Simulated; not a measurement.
# Amorphous As2Se3: valence band and core levels, part 3 of 6

Wanted: XPS lines and valence band of amorphous As2Se3, from a random start taken through short hot and cool dynamics.

DFT, PBEsol, plane-wave PAW, scalar-relativistic; PAW set soft_1.

So far. Step 3 (Dynamics at 1600 K): Beyond half the shortest lattice vector, 4.7 Å, g(r) counts periodic images.

## 4. Dynamics at 880 K

A short run with the thermostat set to 880 K, starting from rest and too brief to equilibrate, lets it settle further; the cutoff and mesh are cut down, since only a plausible structure is wanted.

Input file input.yaml:

```yaml
crystal:
  lattice:
    - [9.4267787381, 0.0, 0.0]
    - [0.0, 9.4267787381, 0.0]
    - [0.0, 0.0, 9.4267787381]
  atoms:
    - { symbol: As, position: [0.5795673588, 0.4808914761, 0.3581407004] }
    - { symbol: As, position: [0.4599862971, 1.0218037186, 0.7940492146] }
    - { symbol: As, position: [0.4519705653, 0.4855634826, 0.7090954579] }
    - { symbol: As, position: [0.187876719, -0.0366916189, 0.8227680594] }
    - { symbol: As, position: [0.8909207535, 0.141569892, 0.2012449374] }
    - { symbol: As, position: [0.1886542596, 0.0741006184, 0.538872422] }
    - { symbol: As, position: [0.917696644, 0.3962315745, -0.2016554561] }
    - { symbol: As, position: [0.8690519679, 0.4607349356, 0.5391020339] }
    - { symbol: As, position: [1.1638175668, 0.2675134736, 0.790355692] }
    - { symbol: As, position: [0.5084675541, 0.270385365, 0.8971782505] }
    - { symbol: As, position: [0.7414858508, 1.0022767784, 1.0465413682] }
    - { symbol: As, position: [0.571770422, 0.7596839204, 0.3514706134] }
    - { symbol: Se, position: [0.3116200159, 0.4105374558, 0.9308419288] }
    - { symbol: Se, position: [0.9276835823, 0.7952962141, 0.4379849373] }
    - { symbol: Se, position: [0.4733463692, 0.0969154938, 0.5260176563] }
    - { symbol: Se, position: [0.2972948104, 0.8457514587, 1.0176888989] }
    - { symbol: Se, position: [1.070629534, 0.6874594695, 0.0531380251] }
    - { symbol: Se, position: [0.1574276741, 1.057247613, 0.1473787859] }
    - { symbol: Se, position: [0.8844420876, 0.7602427025, 0.895761286] }
    - { symbol: Se, position: [0.7449416436, 0.7541785844, 0.1459481985] }
    - { symbol: Se, position: [0.0537435994, 0.3316937874, 0.2035359738] }
    - { symbol: Se, position: [0.6730708241, 0.6339404971, 0.6884960116] }
    - { symbol: Se, position: [0.8865935122, 0.1151344741, 0.4992769884] }
    - { symbol: Se, position: [0.1744422815, 0.7715848404, 0.3586257431] }
    - { symbol: Se, position: [0.5301703912, 0.1511498032, 0.243396662] }
    - { symbol: Se, position: [0.1021041146, 0.4429982019, 0.4175527538] }
    - { symbol: Se, position: [0.8745196737, 0.1541832678, -0.2006225421] }
    - { symbol: Se, position: [0.2636934933, 0.6703211922, 0.5779508704] }
    - { symbol: Se, position: [0.4255393131, 0.6136048049, 0.2168507477] }
    - { symbol: Se, position: [0.7498634957, 0.460528928, 0.1333746385] }
kpoints:
  mp_grid: { grid: [1, 1, 1] }
scf:
  occupations: { method: fermi_dirac, width: 0.1 }
  n_extra_bands: 21
hamiltonian:
  xc: pbesol
  pseudopotentials: { kind: paw, paw: { folder: soft_1 }, xc_functional: pbe }
output:
  forces: true
basis:
  ecutwfc: 320
md:
  timestep: 2.5
  n_steps: 396
  ensemble: nvt_langevin
  temperature: 880
  seed: 0
```

On the command line:

```bash
dft run input.yaml --threads 8 --pin off --max-ram 23552MiB --backend cpu --events-out ev --progress --plain --runs-dir out
```

Numbers of over 12 decimals in the logs are rounded to 6 here.

What it wrote:

```text
[...]
Crystal: 30 atoms, lattice volume = 837.703 Å³
Basis set: ecut = 320 eV, 11019 PW (Γ), exchange–correlation on 120×120×120 points (8 copies of the dense FFT grid, shifted against one another)
Bands: 255, of which v1, the nominal top of the filled ones, is band 234 counted from 1 (233 counted from 0)
Symmetry: 1 space group operations
k-points: 1
[...]
SCF iter   1: F=—  HF=-155397.338860 eV  |F-HF|=—  |Δ(HF+E_count)|=         —  Δρ=4.28e-2  dr2=1.07e2  ethr=3.10e-3  ⟨swp⟩=5.0  Hψ=896  notcnv=0
[...]
SCF iter  12: F=-155384.226169 eV  HF=-155384.226169 eV  |F-HF|=1.86e-8  |Δ(HF+E_count)|=   7.16e-9  Δρ=1.01e-6  dr2=2.26e-8  ethr=6.41e-12  ⟨swp⟩=5.0  Hψ=1046  notcnv=0
SCF 1 converged in 12 iterations: F = -155384.226169 eV  dr2 = 2.26e-8
[...]
md step     0: t =     0.00 fs  T =     0.0 K  F+E_penalty+E_count = -155384.22616943 eV  E_kin = 0.000000 eV  (12 SCF iters)
[...]
SCF iter   6: F=-155384.241600 eV  HF=-155384.241600 eV  |F-HF|=1.82e-8  |Δ(HF+E_count)|=   1.68e-8  Δρ=1.02e-6  dr2=2.16e-8  ethr=6.41e-12  ⟨swp⟩=4.0  Hψ=957  notcnv=0
SCF 2 converged in 6 iterations: F = -155384.241600 eV  dr2 = 2.16e-8
md step     1: t =     2.50 fs  T =    49.6 K  F+E_penalty+E_count = -155384.24160019 eV  E_kin = 0.192309 eV  (6 SCF iters)
[...]
SCF iter   7: F=-155384.282642 eV  HF=-155384.282642 eV  |F-HF|=2.48e-8  |Δ(HF+E_count)|=   1.90e-8  Δρ=1.16e-6  dr2=2.88e-8  ethr=6.41e-12  ⟨swp⟩=5.0  Hψ=966  notcnv=0
SCF 3 converged in 7 iterations: F = -155384.282642 eV  dr2 = 2.88e-8
md step     2: t =     5.00 fs  T =   107.3 K  F+E_penalty+E_count = -155384.28264209 eV  E_kin = 0.416064 eV  (7 SCF iters)
[... from here on, the SCF cycles and remarks between the steps are left out ...]
md step     3: t =     7.50 fs  T =   168.7 K  F+E_penalty+E_count = -155384.35100596 eV  E_kin = 0.654141 eV  (8 SCF iters)
md step     4: t =    10.00 fs  T =   215.0 K  F+E_penalty+E_count = -155384.44759942 eV  E_kin = 0.833554 eV  (8 SCF iters)
md step     5: t =    12.50 fs  T =   274.1 K  F+E_penalty+E_count = -155384.56892263 eV  E_kin = 1.062715 eV  (6 SCF iters)
md step     6: t =    15.00 fs  T =   325.5 K  F+E_penalty+E_count = -155384.70097873 eV  E_kin = 1.262101 eV  (6 SCF iters)
md step     7: t =    17.50 fs  T =   413.5 K  F+E_penalty+E_count = -155384.84276252 eV  E_kin = 1.603368 eV  (6 SCF iters)
md step     8: t =    20.00 fs  T =   461.3 K  F+E_penalty+E_count = -155385.00024168 eV  E_kin = 1.788840 eV  (5 SCF iters)
md step     9: t =    22.50 fs  T =   525.8 K  F+E_penalty+E_count = -155385.16267873 eV  E_kin = 2.038823 eV  (6 SCF iters)
md step    10: t =    25.00 fs  T =   635.2 K  F+E_penalty+E_count = -155385.32525263 eV  E_kin = 2.463126 eV  (8 SCF iters)
md step    11: t =    27.50 fs  T =   699.4 K  F+E_penalty+E_count = -155385.48545718 eV  E_kin = 2.712152 eV  (6 SCF iters)
md step    12: t =    30.00 fs  T =   751.0 K  F+E_penalty+E_count = -155385.63906984 eV  E_kin = 2.912336 eV  (6 SCF iters)
md step    13: t =    32.50 fs  T =   793.9 K  F+E_penalty+E_count = -155385.78123214 eV  E_kin = 3.078750 eV  (6 SCF iters)
md step    14: t =    35.00 fs  T =   789.7 K  F+E_penalty+E_count = -155385.91636772 eV  E_kin = 3.062257 eV  (6 SCF iters)
md step    15: t =    37.50 fs  T =   871.2 K  F+E_penalty+E_count = -155386.04950979 eV  E_kin = 3.378458 eV  (6 SCF iters)
md step    16: t =    40.00 fs  T =   872.1 K  F+E_penalty+E_count = -155386.17735238 eV  E_kin = 3.381747 eV  (6 SCF iters)
md step    17: t =    42.50 fs  T =   966.0 K  F+E_penalty+E_count = -155386.29956200 eV  E_kin = 3.745787 eV  (6 SCF iters)
md step    18: t =    45.00 fs  T =   952.9 K  F+E_penalty+E_count = -155386.41847828 eV  E_kin = 3.695179 eV  (6 SCF iters)
md step    19: t =    47.50 fs  T =   931.3 K  F+E_penalty+E_count = -155386.53327502 eV  E_kin = 3.611462 eV  (6 SCF iters)
md step    20: t =    50.00 fs  T =   974.5 K  F+E_penalty+E_count = -155386.63520036 eV  E_kin = 3.778951 eV  (8 SCF iters)
md step    21: t =    52.50 fs  T =   950.8 K  F+E_penalty+E_count = -155386.72052447 eV  E_kin = 3.686936 eV  (6 SCF iters)
md step    22: t =    55.00 fs  T =   971.7 K  F+E_penalty+E_count = -155386.79452045 eV  E_kin = 3.768101 eV  (6 SCF iters)
md step    23: t =    57.50 fs  T =  1030.5 K  F+E_penalty+E_count = -155386.86151976 eV  E_kin = 3.996217 eV  (6 SCF iters)
md step    24: t =    60.00 fs  T =   995.0 K  F+E_penalty+E_count = -155386.92371969 eV  E_kin = 3.858415 eV  (6 SCF iters)
md step    25: t =    62.50 fs  T =  1018.0 K  F+E_penalty+E_count = -155386.98599072 eV  E_kin = 3.947730 eV  (6 SCF iters)
md step    26: t =    65.00 fs  T =  1011.9 K  F+E_penalty+E_count = -155387.03987895 eV  E_kin = 3.924126 eV  (6 SCF iters)
md step    27: t =    67.50 fs  T =  1036.6 K  F+E_penalty+E_count = -155387.07332542 eV  E_kin = 4.019706 eV  (5 SCF iters)
md step    28: t =    70.00 fs  T =  1022.0 K  F+E_penalty+E_count = -155387.08786733 eV  E_kin = 3.963057 eV  (6 SCF iters)
md step    29: t =    72.50 fs  T =   925.9 K  F+E_penalty+E_count = -155387.08448483 eV  E_kin = 3.590540 eV  (6 SCF iters)
md step    30: t =    75.00 fs  T =   896.4 K  F+E_penalty+E_count = -155387.06861471 eV  E_kin = 3.476220 eV  (8 SCF iters)
md step    31: t =    77.50 fs  T =   861.7 K  F+E_penalty+E_count = -155387.04186743 eV  E_kin = 3.341555 eV  (6 SCF iters)
md step    32: t =    80.00 fs  T =   902.3 K  F+E_penalty+E_count = -155387.00431291 eV  E_kin = 3.498988 eV  (6 SCF iters)
md step    33: t =    82.50 fs  T =   932.3 K  F+E_penalty+E_count = -155386.96914624 eV  E_kin = 3.615346 eV  (6 SCF iters)
md step    34: t =    85.00 fs  T =   912.1 K  F+E_penalty+E_count = -155386.93477335 eV  E_kin = 3.536848 eV  (6 SCF iters)
md step    35: t =    87.50 fs  T =   981.1 K  F+E_penalty+E_count = -155386.88632266 eV  E_kin = 3.804694 eV  (6 SCF iters)
md step    36: t =    90.00 fs  T =   962.5 K  F+E_penalty+E_count = -155386.82163066 eV  E_kin = 3.732474 eV  (6 SCF iters)
md step    37: t =    92.50 fs  T =   924.9 K  F+E_penalty+E_count = -155386.75587068 eV  E_kin = 3.586633 eV  (6 SCF iters)
md step    38: t =    95.00 fs  T =   803.9 K  F+E_penalty+E_count = -155386.69951833 eV  E_kin = 3.117472 eV  (6 SCF iters)
md step    39: t =    97.50 fs  T =   729.9 K  F+E_penalty+E_count = -155386.66259444 eV  E_kin = 2.830274 eV  (6 SCF iters)
[...]
md step    74: t =   185.00 fs  T =   842.8 K  F+E_penalty+E_count = -155386.65783116 eV  E_kin = 3.268375 eV  (7 SCF iters)
md step    75: t =   187.50 fs  T =   873.5 K  F+E_penalty+E_count = -155386.65203308 eV  E_kin = 3.387213 eV  (6 SCF iters)
md step    76: t =   190.00 fs  T =   827.2 K  F+E_penalty+E_count = -155386.66118430 eV  E_kin = 3.207645 eV  (6 SCF iters)
md step    77: t =   192.50 fs  T =   856.4 K  F+E_penalty+E_count = -155386.67810767 eV  E_kin = 3.320775 eV  (6 SCF iters)
md step    78: t =   195.00 fs  T =   888.1 K  F+E_penalty+E_count = -155386.69872318 eV  E_kin = 3.443824 eV  (7 SCF iters)
md step    79: t =   197.50 fs  T =   891.6 K  F+E_penalty+E_count = -155386.72271479 eV  E_kin = 3.457381 eV  (6 SCF iters)
md step    80: t =   200.00 fs  T =   912.4 K  F+E_penalty+E_count = -155386.74752590 eV  E_kin = 3.537990 eV  (9 SCF iters)
md step    81: t =   202.50 fs  T =   894.7 K  F+E_penalty+E_count = -155386.77057000 eV  E_kin = 3.469408 eV  (6 SCF iters)
md step    82: t =   205.00 fs  T =   916.2 K  F+E_penalty+E_count = -155386.79108051 eV  E_kin = 3.552733 eV  (6 SCF iters)
md step    83: t =   207.50 fs  T =   895.8 K  F+E_penalty+E_count = -155386.82048439 eV  E_kin = 3.473900 eV  (6 SCF iters)
md step    84: t =   210.00 fs  T =   917.1 K  F+E_penalty+E_count = -155386.85667509 eV  E_kin = 3.556320 eV  (6 SCF iters)
SCF iter   1: F=—  HF=-155386.893120 eV  |F-HF|=—  |Δ(HF+E_count)|=         —  Δρ=1.64e-4  dr2=3.59e-4  ethr=5.47e-7  ⟨swp⟩=3.0  Hψ=807  notcnv=0
[...]
SCF iter   6: F=-155386.893476 eV  HF=-155386.893476 eV  |F-HF|=2.45e-8  |Δ(HF+E_count)|=   2.24e-8  Δρ=1.07e-6  dr2=2.89e-8  ethr=6.41e-12  ⟨swp⟩=4.0  Hψ=1002  notcnv=0
SCF 86 converged in 6 iterations: F = -155386.893476 eV  dr2 = 2.89e-8
md step    85: t =   212.50 fs  T =   908.8 K  F+E_penalty+E_count = -155386.89347636 eV  E_kin = 3.524021 eV  (6 SCF iters)
SCF iter   1: F=—  HF=-155386.932000 eV  |F-HF|=—  |Δ(HF+E_count)|=         —  Δρ=1.51e-4  dr2=2.44e-4  ethr=7.68e-7  ⟨swp⟩=4.0  Hψ=861  notcnv=0
[...]
SCF iter   3: F=—  HF=-155386.931972 eV  |F-HF|=—  |Δ(HF+E_count)|=   4.50e-6  Δρ=1.32e-5  dr2=4.36e-6  ethr=2.05e-8  ⟨swp⟩=2.0  Hψ=388
```

Run time: 11 min. Hardware: 8 threads of Arm Neoverse V1, shared host; peak memory 0.88 GiB; 80 min of CPU time.

Rows from the run:

```csv
time (fs),T (K),potential (meV/atom)
0.0,0,0.0
65.0,1012,-93.8
132.5,1084,-103.3
197.5,892,-83.2
265.0,952,-91.4
330.0,730,-103.9
395.0,749,-105.5
462.5,876,-115.7
527.5,859,-94.3
595.0,952,-123.2
660.0,912,-148.5
725.0,974,-169.3
792.5,749,-153.6
857.5,894,-174.7
925.0,931,-190.9
990.0,933,-186.6
```

Mean square displacement at the end: As 1.2 Å², Se 0.97 Å².

Positions (Å) and forces (eV/Å) at 990.0 fs:

```xyz
30
Lattice="9.427 0.000 0.000 0.000 9.427 0.000 0.000 0.000 9.427" Properties=species:S:1:pos:R:3:forces:R:3 pbc="T T T"
As    4.909    4.704    2.423   -1.049    0.836    1.083
As    3.980   10.122    7.359    0.039    0.165   -0.391
As    4.802    4.682    6.071    0.752    0.628   -0.749
As    1.333    0.969    7.405   -0.012    0.698    0.036
As    8.884    3.346    2.381   -0.403   -0.361    0.753
As    1.199    1.321    4.742    0.776   -0.544   -0.500
As    8.388    5.103   -1.892   -0.160   -0.433    0.055
As    8.652    4.809    4.983    0.569    0.142   -0.322
As   10.982    3.511    7.686   -1.228   -0.107   -0.773
As    5.769    1.951    9.486    0.277   -0.214   -0.074
As    8.089   10.397   10.961   -0.106    0.165   -0.213
As    5.796    7.316    2.769    0.482   -0.024    0.729
Se    3.762    4.103    8.137    1.156    0.040    1.060
Se    8.500    7.446    4.219    0.358    0.037    0.278
Se    4.103    1.034    4.959    0.205   -0.202    0.011
Se    3.734    7.652    7.859   -0.176    0.500   -0.712
Se   10.545    7.344    0.776    0.300    0.073    0.166
Se    1.528   10.546    0.892   -0.388   -0.214    0.167
Se    9.215    7.369    8.212    0.265    0.449   -0.824
Se    7.893    7.370    1.254   -0.975   -0.335    1.158
Se    1.530    3.715    0.834    0.060    0.019    0.055
Se    6.425    6.474    7.016   -0.072   -1.084   -0.211
Se    8.066    1.019    4.525   -0.474    0.334    0.067
Se    1.398    7.955    3.936   -0.114   -0.009    0.118
Se    3.957    0.758    1.313    1.029    0.009    0.767
Se    1.715    4.089    4.414   -0.726    0.084    0.594
Se    8.093    1.263   -1.315   -0.363   -0.092   -0.202
Se    3.504    6.680    5.647   -0.609    0.266   -0.207
Se    4.425    6.645    1.022   -0.393   -0.470   -0.114
Se    6.867    4.219    1.358    0.980   -0.355   -1.806
```

The pair distribution g(r) has structure finer than the step of the table below, so its rows give means over 0.25 Å, whole bins alone (the curve runs from 0.0375 to 5.96 Å). Peaks (Å: height): Se–Se 2.362: 1.97, 3.037: 1.64, 3.188: 1.69, 3.562: 2.76, 4.012: 2.17, 4.612: 1.77, 5.588: 1.52; Se–As 2.287: 1.97, 2.438: 2.77, 2.587: 3.46, 2.888: 2.28, 3.712: 1.72, 3.938: 2.49, 5.213: 1.78; As–As 2.587: 3.92, 2.888: 1.85, 3.037: 2.51, 3.787: 1.94, 4.012: 2.20, 5.062: 1.57, 5.662: 1.68.

From the last frames. The pair distribution g(r) by r; means over each step:

```csv
r (Å),Se–Se,Se–As,As–As
2.00,0,0,0
2.25,0.353,0.885,0
2.50,0.985,2.28,1.27
2.75,0.649,1.30,2.12
3.00,0.838,1.19,1.43
3.25,1.03,0.448,0.0199
3.50,1.53,0.857,0.457
3.75,0.916,0.994,1.60
4.00,1.52,1.58,1.12
4.25,1.15,1.10,1.02
4.50,0.909,0.731,0.840
4.75,0.984,0.986,0.716
5.00,0.859,1.10,0.890
5.25,0.995,1.39,0.612
5.50,0.955,0.805,1.01
5.75,0.613,0.846,1.12
```

Beyond half the shortest lattice vector, 4.7 Å, g(r) counts periodic images.

Numbers from this step:

```yaml
free_energy: -155389.8229 eV
energy_at_zero_smearing: -155389.6914 eV
smearing_term_ts: 0.2630 eV
fermi_energy: 6.218 eV
gap_by_band_count: 0.2767 eV
```

[end of part 3 of 6]

[Logs are printed without paths, hosts, clocks, repeated set-up lines and the standing remarks that a program may print on its own settings, such as how far it seeks lower states.]

[Hosts, paths, dates, database ids (printed as entryN), source tags and the programs' standing remarks are cut or masked in the printed files.]

[Maps of the electrostatic potential energy from the program leave out the sawtooth potential of an applied field or a dipole correction, so their vacuum need not be flat; work functions include it.]
